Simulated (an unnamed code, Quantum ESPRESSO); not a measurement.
# Work-function anisotropy of Ir, part 2 of 6

Which face of Ir holds its electrons most tightly, and does packing explain the order?

Quantum ESPRESSO 7.5; plane-wave DFT, PBE, GBRV ultrasoft pseudopotentials; geometry and cross-check by the unnamed code with PAW datasets.

So far. Step 2 (Geometry from the unnamed code of (111)): The relaxation lowers the energy by 1 meV an atom. Held were the atoms numbered 3; the forces quoted are those on the free ones.

**3. Self-consistent run of (111), PBE**

Both faces of the slab are alike, so a plain periodic cell serves and symmetry is kept.

Level of this step: plane-wave DFT, PBE, GBRV ultrasoft pseudopotentials (Quantum ESPRESSO 7.5).

111.pbe.in

```
&control
  prefix = '111.pbe'
  outdir = './out'
  pseudo_dir = './pseudo'
  calculation = 'scf'
  tprnfor = .true.
/
&system
  ibrav = 0
  nat = 5
  ntyp = 1
  ecutwfc = 40
  ecutrho = 200
  occupations = 'smearing'
  smearing = 'mv'
  degauss = 0.02
/
&electrons
  conv_thr = 1e-07
  mixing_beta = 0.4
  electron_maxstep = 120
  mixing_mode = 'local-TF'
/
ATOMIC_SPECIES
  Ir  192.2170  ir_pbe_v1.2.uspp.F.UPF
CELL_PARAMETERS angstrom
  2.71529003979442 0.00000000000000 0.00000000000000
  1.35764501989721 2.35151015310483 0.00000000000000
  0.00000000000000 0.00000000000000 24.86810013480000
ATOMIC_POSITIONS crystal
  Ir  0.666666666667 0.666666666667 0.321574000654
  Ir  0.000000000000 -0.000000000000 0.410046704388
  Ir  0.333333333333 0.333333333333 0.500000000000
  Ir  0.666666666667 0.666666666667 0.589953298756
  Ir  -0.000000000000 0.000000000000 0.678425957584
K_POINTS automatic
  12 12 1 0 0 0
```

Started as:

```console
OMP_NUM_THREADS=1 mpirun -n 4 pw.x -nk 4 -in 111.pbe.in > 111.pbe.out
```

Log:

```text
Program PWSCF v.7.5 starts
[citation notice left out]

     Parallel version (MPI & OpenMP), running on       4 processor cores
     Number of MPI processes:                 4
     Threads/MPI process:                     1

     MPI processes distributed on     1 nodes
[...]
Current dimensions of program PWSCF are:
     Max number of different atomic species (ntypx) = 10
     Max number of k-points (npk) =  40000
     Max angular momentum in pseudopotentials (lmaxx) =  4
     Message from routine setup:
     using ibrav=0 with symmetry is DISCOURAGED, use correct ibrav instead

     K-points division:     npool     =       4
     Subspace diagonalization in iterative solution of the eigenvalue problem:
     a serial algorithm will be used

     G-vector sticks info
     --------------------
     sticks:   dense  smooth     PW     G-vecs:    dense   smooth      PW
     Sum         367     295     91                51265    36735    6871

     Using Slab Decomposition

     bravais-lattice index     =            0
     lattice parameter (alat)  =       5.1312  a.u.
     unit-cell volume          =    1071.5250 (a.u.)^3
     number of atoms/cell      =            5
     number of atomic types    =            1
     number of electrons       =        75.00
     number of Kohn-Sham states=           46
     kinetic-energy cutoff     =      40.0000  Ry
     charge density cutoff     =     200.0000  Ry
     scf convergence threshold =      1.0E-07
     mixing beta               =       0.4000
     number of iterations used =            8  local-TF  mixing
     Exchange-correlation= SLA  PW   PBE  PBE
                           (   1   4   3   4   0   0   0)

     celldm(1)=   5.131155  celldm(2)=   0.000000  celldm(3)=   0.000000
     celldm(4)=   0.000000  celldm(5)=   0.000000  celldm(6)=   0.000000

     crystal axes: (cart. coord. in units of alat)
               a(1) = (   1.000000   0.000000   0.000000 )
               a(2) = (   0.500000   0.866025   0.000000 )
               a(3) = (   0.000000   0.000000   9.158543 )

     reciprocal axes: (cart. coord. in units 2 pi/alat)
               b(1) = (  1.000000 -0.577350  0.000000 )
               b(2) = (  0.000000  1.154701  0.000000 )
               b(3) = (  0.000000  0.000000  0.109188 )

     PseudoPot. # 1 for Ir read from file:
     ./pseudo/ir_pbe_v1.2.uspp.F.UPF
     Pseudo is Ultrasoft + core correction, Zval = 15.0
     Generated by new atomic code, or converted to UPF format
     Using radial grid of  983 points,  7 beta functions with:
                l(1) =   0
                l(2) =   0
                l(3) =   1
                l(4) =   1
                l(5) =   1
                l(6) =   2
                l(7) =   2
     Q(r) pseudized with  8 coefficients,  rinner =    1.400   1.400   1.400
                                                       1.400   1.400

     atomic species   valence    mass     pseudopotential
     Ir               15.00   192.21700     Ir( 1.00)

     12 Sym. Ops., with inversion, found ( 6 have fractional translation)

   Cartesian axes

     site n.     atom                  positions (alat units)
         1        Ir     tau(   1) = (   1.0000000   0.5773503   2.9451493  )
         2        Ir     tau(   2) = (   0.0000000   0.0000000   3.7554303  )
         3        Ir     tau(   3) = (   0.5000000   0.2886751   4.5792714  )
         4        Ir     tau(   4) = (   1.0000000   0.5773503   5.4031126  )
         5        Ir     tau(   5) = (   0.0000000   0.0000000   6.2133932  )

     number of k points=    19  Marzari-Vanderbilt smearing, width (Ry)=  0.0200
                       cart. coord. in units 2pi/alat
        k(    1) = (   0.0000000   0.0000000   0.0000000), wk =   0.0138889
        k(    2) = (   0.0000000   0.0962250   0.0000000), wk =   0.0833333
        k(    3) = (   0.0000000   0.1924501   0.0000000), wk =   0.0833333
        k(    4) = (   0.0000000   0.2886751   0.0000000), wk =   0.0833333
        k(    5) = (   0.0000000   0.3849002   0.0000000), wk =   0.0833333
        k(    6) = (   0.0000000   0.4811252   0.0000000), wk =   0.0833333
        k(    7) = (   0.0000000  -0.5773503   0.0000000), wk =   0.0416667
        k(    8) = (   0.0833333   0.1443376   0.0000000), wk =   0.0833333
        k(    9) = (   0.0833333   0.2405626   0.0000000), wk =   0.1666667
        k(   10) = (   0.0833333   0.3367877   0.0000000), wk =   0.1666667
[...]
k(   19) = (   0.3333333  -0.5773503   0.0000000), wk =   0.0277778

     Dense  grid:    51265 G-vectors     FFT dimensions: (  24,  24, 216)

     Smooth grid:    36735 G-vectors     FFT dimensions: (  24,  24, 192)

     Initial potential from superposition of free atoms

     starting charge      72.4998, renormalised to      75.0000

     negative rho (up, down):  1.904E+00 0.000E+00
     Starting wfcs are   60 randomized atomic wfcs

     Self-consistent Calculation

     iteration #  1     ecut=    40.00 Ry     beta= 0.40
     Davidson diagonalization with overlap
     ethr =  1.00E-02,  avg # of iterations =  6.4

     negative rho (up, down):  1.707E+00 0.000E+00

     total energy              =    -909.02411199 Ry
     estimated scf accuracy    <      10.29844975 Ry

     iteration #  2     ecut=    40.00 Ry     beta= 0.40
[...]
negative rho (up, down):  1.578E+00 0.000E+00

[...]
total energy              =    -908.69714166 Ry
     estimated scf accuracy    <       1.84180149 Ry

     iteration #  3     ecut=    40.00 Ry     beta= 0.40
[...]
negative rho (up, down):  1.542E+00 0.000E+00

[...]
total energy              =    -908.71644379 Ry
     estimated scf accuracy    <       0.24839140 Ry

     iteration #  4     ecut=    40.00 Ry     beta= 0.40
[...]
negative rho (up, down):  1.573E+00 0.000E+00

[...]
total energy              =    -908.76397388 Ry
     estimated scf accuracy    <       0.00666317 Ry

     iteration #  5     ecut=    40.00 Ry     beta= 0.40
[...]
negative rho (up, down):  1.609E+00 0.000E+00

[...]
total energy              =    -908.76387616 Ry
     estimated scf accuracy    <       0.00249615 Ry

     iteration #  6     ecut=    40.00 Ry     beta= 0.40
[...]
negative rho (up, down):  1.617E+00 0.000E+00

[...]
total energy              =    -908.76398842 Ry
     estimated scf accuracy    <       0.00069965 Ry

     iteration #  7     ecut=    40.00 Ry     beta= 0.40
[...]
negative rho (up, down):  1.617E+00 0.000E+00

[...]
total energy              =    -908.76398910 Ry
     estimated scf accuracy    <       0.00022928 Ry

     iteration #  8     ecut=    40.00 Ry     beta= 0.40
[...]
negative rho (up, down):  1.617E+00 0.000E+00

[...]
total energy              =    -908.76398214 Ry
     estimated scf accuracy    <       0.00012342 Ry

     iteration #  9     ecut=    40.00 Ry     beta= 0.40
[...]
negative rho (up, down):  1.617E+00 0.000E+00

[...]
total energy              =    -908.76396291 Ry
     estimated scf accuracy    <       0.00009498 Ry

     iteration # 10     ecut=    40.00 Ry     beta= 0.40
[...]
negative rho (up, down):  1.613E+00 0.000E+00

[...]
total energy              =    -908.76386921 Ry
     estimated scf accuracy    <       0.00008071 Ry

     iteration # 11     ecut=    40.00 Ry     beta= 0.40
[...]
negative rho (up, down):  1.613E+00 0.000E+00

[...]
total energy              =    -908.76385601 Ry
     estimated scf accuracy    <       0.00005064 Ry

     iteration # 12     ecut=    40.00 Ry     beta= 0.40
[...]
negative rho (up, down):  1.613E+00 0.000E+00

[...]
total energy              =    -908.76385651 Ry
     estimated scf accuracy    <       0.00000571 Ry

     iteration # 13     ecut=    40.00 Ry     beta= 0.40
[...]
negative rho (up, down):  1.613E+00 0.000E+00

[...]
total energy              =    -908.76385708 Ry
     estimated scf accuracy    <       0.00000012 Ry

     iteration # 14     ecut=    40.00 Ry     beta= 0.40
[...]
negative rho (up, down):  1.613E+00 0.000E+00

[...]
End of self-consistent calculation

          k = 0.0000 0.0000 0.0000 (  4559 PWs)   bands (ev):

   -41.9673 -41.7601 -41.4633 -41.3820 -41.3820 -41.3699 -41.3699 -41.2628
   -41.2628 -41.0212 -41.0096 -40.8897 -40.8897 -40.8896 -40.8896  -2.5142
    -1.5147  -0.2994   0.2635   0.3269   3.9037   4.0313   4.2279   4.2279
     4.4330   4.4330   4.4660   4.4664   4.4664   5.0016   5.0016   5.0644
     5.0644   5.3984   6.8575   6.8575   6.9662   6.9662   7.5267   7.5267
     7.5635   8.1637   8.3476   8.3476   8.8216   8.8216

          k = 0.0000 0.0962 0.0000 (  4543 PWs)   bands (ev):

   -41.9540 -41.7554 -41.4831 -41.4228 -41.3933 -41.3928 -41.3800 -41.3032
   -41.2714 -41.0168 -41.0081 -40.9292 -40.9287 -40.8993 -40.8992  -2.2445
    -1.2525  -0.0336   0.5236   0.5971   3.6587   3.7972   4.0383   4.3230
     4.3375   4.4353   4.5011   4.5856   4.6861   4.8880   4.9828   5.1740
     5.1744   5.2761   6.5166   6.5989   6.8809   6.9481   7.0393   7.2755
     7.5469   8.0357   8.3595   8.8430   9.2520  10.0810

          k = 0.0000 0.1925 0.0000 (  4531 PWs)   bands (ev):

   -41.9178 -41.7474 -41.5724 -41.5320 -41.4240 -41.4218 -41.4075 -41.4049
   -41.2952 -41.0398 -41.0396 -41.0039 -40.9985 -40.9254 -40.9253  -1.4978
    -0.5529   0.6393   1.1793   1.2987   3.0350   3.4296   3.5649   3.7211
     4.1329   4.4507   4.7130   4.7329   4.8679   5.0792   5.1182   5.3061
     5.5315   5.8122   5.8816   6.1938   6.4588   6.5917   7.0281   7.4465
     7.5759   8.3773   8.8230   8.8941  10.4593  11.6975

          k = 0.0000 0.2887 0.0000 (  4575 PWs)   bands (ev):

   -41.8747 -41.7625 -41.7036 -41.6787 -41.5220 -41.4654 -41.4450 -41.4400
   -41.3278 -41.1785 -41.1761 -40.9972 -40.9946 -40.9611 -40.9609  -0.5033
     0.2589   1.1500   1.6528   1.9661   2.3639   2.9118   3.3163   3.4783
     4.0455   4.4580   4.5523   4.8351   4.9523   5.2180   5.2660   5.5791
     5.9240   6.2195   6.2592   6.7651   6.7684   7.0303   7.3412   7.6904
     7.8920   8.3865   8.9496   9.6388  11.5396  13.1808

          k = 0.0000 0.3849 0.0000 (  4595 PWs)   bands (ev):

   -41.9024 -41.8533 -41.8195 -41.7390 -41.5928 -41.5062 -41.4821 -41.4695
   -41.3605 -41.3076 -41.3018 -40.9965 -40.9963 -40.9906 -40.9888   0.2330
     0.7062   1.0441   1.4887   1.7456   1.9661   2.3998   3.3002   3.8582
     4.3206   4.3945   4.6380   4.7343   5.4437   5.4696   5.9459   6.0952
     6.5118   7.2754   7.3361   7.4373   7.6787   7.9681   8.1812   8.2458
     8.4248   8.5200   9.0191  10.3987  12.4320  14.4244

          k = 0.0000 0.4811 0.0000 (  4597 PWs)   bands (ev):

   -41.9954 -41.9442 -41.9072 -41.7049 -41.6310 -41.5358 -41.5092 -41.5035
   -41.3903 -41.3845 -41.3764 -41.0223 -41.0221 -40.9861 -40.9848   0.3917
     0.6167   0.9545   1.1783   1.4702   1.7502   2.0354   3.1461   3.8382
     4.1084   4.5318   4.8016   5.2239   5.3371   6.2952   6.6043   7.1066
     7.7080   7.8580   8.5064   8.5459   8.6422   8.7833   9.0348   9.2127
     9.2270   9.2920   9.3198  11.1146  13.1981  15.0152

[...]
the Fermi energy is     7.9875 ev

!    total energy              =    -908.76385721 Ry
     estimated scf accuracy    <       0.00000002 Ry
     smearing contrib. (-TS)   =       0.00174882 Ry
     internal energy E=F+TS    =    -908.76560603 Ry

     The total energy is F=E-TS. E is the sum of the following terms:
     one-electron contribution =   -7615.56120622 Ry
     hartree contribution      =    3832.92662126 Ry
     xc contribution           =    -251.84788614 Ry
     ewald contribution        =    3125.71686507 Ry

     convergence has been achieved in  14 iterations

     negative rho (up, down):  1.613E+00 0.000E+00

     Forces acting on atoms (cartesian axes, Ry/au):

     atom    1 type  1   force =     0.00000000    0.00000000   -0.00005203
     atom    2 type  1   force =    -0.00000000   -0.00000000    0.00038108
     atom    3 type  1   force =     0.00000000    0.00000000    0.00000000
     atom    4 type  1   force =     0.00000000   -0.00000000   -0.00038108
     atom    5 type  1   force =    -0.00000000   -0.00000000    0.00005203

     Total force =     0.000544     Total SCF correction =     0.000945
     SCF correction compared to forces is large: reduce conv_thr to get better values

[...]
=------------------------------------------------------------------------------=
   JOB DONE.
=------------------------------------------------------------------------------=
```

Hardware: 4 MPI ranks of Arm Neoverse V1, shared host.

Numbers from this step:

- free energy: -12364.3622 eV
- Fermi energy: 7.987 eV

**4. Potential by pp.x of (111)**

The vacuum level is read from the electrostatic potential (plot_num = 11), averaged over planes.

111.pbe.pot.in

```
&inputpp
  prefix = '111.pbe'
  outdir = './out'
  filplot = '111.pbe.pot.dat'
  plot_num = 11
/
```

Started as:

```console
OMP_NUM_THREADS=1 mpirun -n 4 pp.x -in 111.pbe.pot.in > 111.pbe.pot.out
```

Log:

```text
[banner, memory and clock lines left out]
Program POST-PROC v.7.5 starts

          URL

     ./out/111.pbe.save/

     IMPORTANT: XC functional enforced from input :
     Exchange-correlation= PBE
                           (   1   4   3   4   0   0   0)
     Any further DFT definition will be discarded
     Please, verify this is what you really want

     negative rho (up, down):  1.613E+00 0.000E+00

     Calling punch_plot, plot_num =  11
     Writing data to file  111.pbe.pot.dat
     Message from routine chdens:
     namelist plot not found or invalid, exiting
```

Read from the output:

```
work function of the upper face                                       : 5.517 eV
slope of the potential above                                          : 2.55e-4 eV/Å
upper vacuum line continued to the top atoms, over the Fermi level    : 5.516 eV
work function of the lower face                                       : 5.517 eV
slope of the potential below                                          : -1.27e-4 eV/Å
lower vacuum line continued to the bottom atoms, over the Fermi level : 5.516 eV
```

Electrostatic potential energy of an electron; zero at the Fermi level. The potential energy, planar mean by z:

```tsv
z (Å)	potential energy, planar mean (eV)
0.0	5.52
0.5	5.52
1.0	5.52
1.5	5.52
2.0	5.52
2.5	5.52
3.0	5.52
3.5	5.52
4.0	5.52
4.5	5.51
5.0	5.49
5.5	5.43
6.0	5.17
6.5	4.12
7.0	0.193
7.5	-15.4
8.0	-26.6
8.5	-15.6
9.0	-2.02
9.5	-8.48
10.0	-25.4
10.5	-23.0
11.0	-5.22
11.5	-2.65
12.0	-18.5
12.5	-26.7
13.0	-13.3
13.5	-1.78
14.0	-9.34
14.5	-25.9
15.0	-22.2
15.5	-4.66
16.0	-3.38
16.5	-20.4
17.0	-25.8
17.5	-9.90
18.0	1.71
18.5	4.55
19.0	5.27
19.5	5.45
20.0	5.50
20.5	5.51
21.0	5.52
21.5	5.52
22.0	5.52
22.5	5.52
23.0	5.52
23.5	5.52
24.0	5.52
24.5	5.52
```

**5. Ground state of (111), LDA**

The same atoms under a second functional.

Level of this step: plane-wave DFT, LDA, GBRV ultrasoft pseudopotentials (Quantum ESPRESSO 7.5).

111.lda.in, as its differences from the input of step 3:

```diff
@@ -1,3 +1,3 @@
 &control
-  prefix = '111.pbe'
+  prefix = '111.lda'
   outdir = './out'
@@ -24,3 +24,3 @@
 ATOMIC_SPECIES
-  Ir  192.2170  ir_pbe_v1.2.uspp.F.UPF
+  Ir  192.2170  ir_lda_v1.2.uspp.F.UPF
 CELL_PARAMETERS angstrom
```

Started as:

```console
OMP_NUM_THREADS=1 mpirun -n 4 pw.x -nk 4 -in 111.lda.in > 111.lda.out
```

Log:

```text
[banner, memory and clock lines left out]
Program PWSCF v.7.5 starts
[...]
Message from routine setup:
[...]
number of electrons       =        75.00
     number of Kohn-Sham states=           46
     kinetic-energy cutoff     =      40.0000  Ry
     charge density cutoff     =     200.0000  Ry
[...]
number of k points=    19  Marzari-Vanderbilt smearing, width (Ry)=  0.0200
[...]
Dense  grid:    51265 G-vectors     FFT dimensions: (  24,  24, 216)
[...]
negative rho (up, down):  1.863E+00 0.000E+00
     Starting wfcs are   60 randomized atomic wfcs
[...]
negative rho (up, down):  1.678E+00 0.000E+00
[...]
estimated scf accuracy    <       7.38977622 Ry
[...]
negative rho (up, down):  1.524E+00 0.000E+00
[...]
estimated scf accuracy    <       1.95782243 Ry
[...]
negative rho (up, down):  1.527E+00 0.000E+00
[...]
estimated scf accuracy    <       0.10190934 Ry
[...]
negative rho (up, down):  1.618E+00 0.000E+00
[...]
estimated scf accuracy    <       0.01215470 Ry
[...]
negative rho (up, down):  1.620E+00 0.000E+00
[...]
estimated scf accuracy    <       0.00885841 Ry
[...]
negative rho (up, down):  1.610E+00 0.000E+00
[...]
estimated scf accuracy    <       0.00820339 Ry
[...]
negative rho (up, down):  1.611E+00 0.000E+00
[...]
estimated scf accuracy    <       0.00352197 Ry
[...]
negative rho (up, down):  1.590E+00 0.000E+00
[...]
estimated scf accuracy    <       0.00224427 Ry
[...]
negative rho (up, down):  1.576E+00 0.000E+00
[...]
estimated scf accuracy    <       0.00116510 Ry
[...]
negative rho (up, down):  1.579E+00 0.000E+00
[...]
estimated scf accuracy    <       0.00039072 Ry
[...]
negative rho (up, down):  1.575E+00 0.000E+00
[...]
estimated scf accuracy    <       0.00012567 Ry
[...]
negative rho (up, down):  1.574E+00 0.000E+00
[...]
estimated scf accuracy    <       0.00003361 Ry
[...]
negative rho (up, down):  1.574E+00 0.000E+00
[...]
estimated scf accuracy    <       0.00000509 Ry
[...]
negative rho (up, down):  1.574E+00 0.000E+00
[...]
estimated scf accuracy    <       0.00000104 Ry
[...]
negative rho (up, down):  1.574E+00 0.000E+00
[...]
the Fermi energy is     7.6264 ev
!    total energy              =    -909.24739629 Ry
     estimated scf accuracy    <       0.00000001 Ry
     smearing contrib. (-TS)   =       0.00170469 Ry
     internal energy E=F+TS    =    -909.24910098 Ry
[...]
one-electron contribution =   -7616.63827769 Ry
     hartree contribution      =    3832.70025785 Ry
     xc contribution           =    -251.02794620 Ry
     ewald contribution        =    3125.71686507 Ry
     convergence has been achieved in  15 iterations
     negative rho (up, down):  1.574E+00 0.000E+00
[...]
Total force =     0.038730     Total SCF correction =     0.000761
[...]
```

Read from the output:

```
free energy  : -12370.9410 eV
Fermi energy : 7.626 eV
```

**6. Potential by pp.x of (111)**

111.lda.pot.in

```
&inputpp
  prefix = '111.lda'
  outdir = './out'
  filplot = '111.lda.pot.dat'
  plot_num = 11
/
```

Started as:

```console
OMP_NUM_THREADS=1 mpirun -n 4 pp.x -in 111.lda.pot.in > 111.lda.pot.out
```

Read from the output:

```
work function of the upper face                                       : 5.889 eV
slope of the potential above                                          : 2.13e-4 eV/Å
upper vacuum line continued to the top atoms, over the Fermi level    : 5.888 eV
work function of the lower face                                       : 5.889 eV
slope of the potential below                                          : -9.92e-5 eV/Å
lower vacuum line continued to the bottom atoms, over the Fermi level : 5.889 eV
```

On (111) the work function under LDA lies +0.37 eV from PBE's.

(Part 2 of 6 ends here.)

[Logs are printed without paths, hosts, clocks, repeated set-up lines and the standing remarks that a program may print on its own settings, such as how far it seeks lower states.]

[Hosts, paths, dates, database ids (printed as entryN), source tags and the programs' standing remarks are cut or masked in the printed files.]

[Maps of the electrostatic potential energy from the unnamed code leave out the sawtooth potential of an applied field or a dipole correction, so their vacuum need not be flat; planar profiles and work functions include it.]
